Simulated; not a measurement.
# Calculated records

```xyz
6
Lattice="0.000 3.897 3.897 3.897 0.000 3.897 3.897 3.897 0.000" Properties=species:S:1:pos:R:3 pbc="T T T" subject="Zn2Bi: relaxing a made-up structure" method="DFT, PBEsol, plane-wave PAW, files of the set soft_1, scalar-relativistic, no spin, cell and ions relaxed at zero pressure; PAW set soft_1 (and 1 further level or step)" program="unnamed code" settings_of_one_run="cutoff 420 eV, 6×6×6 k-mesh, Fermi-Dirac occupations, smearing width 0.05 eV, PAW set soft 1" cost="2 runs, 16 s in all on 4 threads of Arm Neoverse V1, shared host (the runs of this entry)" notes="Bands cross the Fermi level, so it is a metal or semimetal at this level. Spin-orbit coupling is left out, which can matter for elements this heavy." space_group_relaxed="Fd-3m" conventional_cell="a = 7.794, b = 7.794, c = 7.794 Å; α = 90.0°, β = 90.0°, γ = 90.0°" volume_per_atom="19.73 Å³ (guess 18.46)"
Bi    1.949    1.949    1.949
Bi    0.000    0.000    0.000
Zn    2.923    2.923    4.871
Zn    2.923    4.871    2.923
Zn    4.871    2.923    2.923
Zn    4.871    4.871    4.871
```

[Logs are printed without paths, hosts, clocks, repeated set-up lines and the standing remarks that a program may print on its own settings, such as how far it seeks lower states.]

[Hosts, paths, dates, database ids (printed as entryN), source tags and the programs' standing remarks are cut or masked in the printed files.]
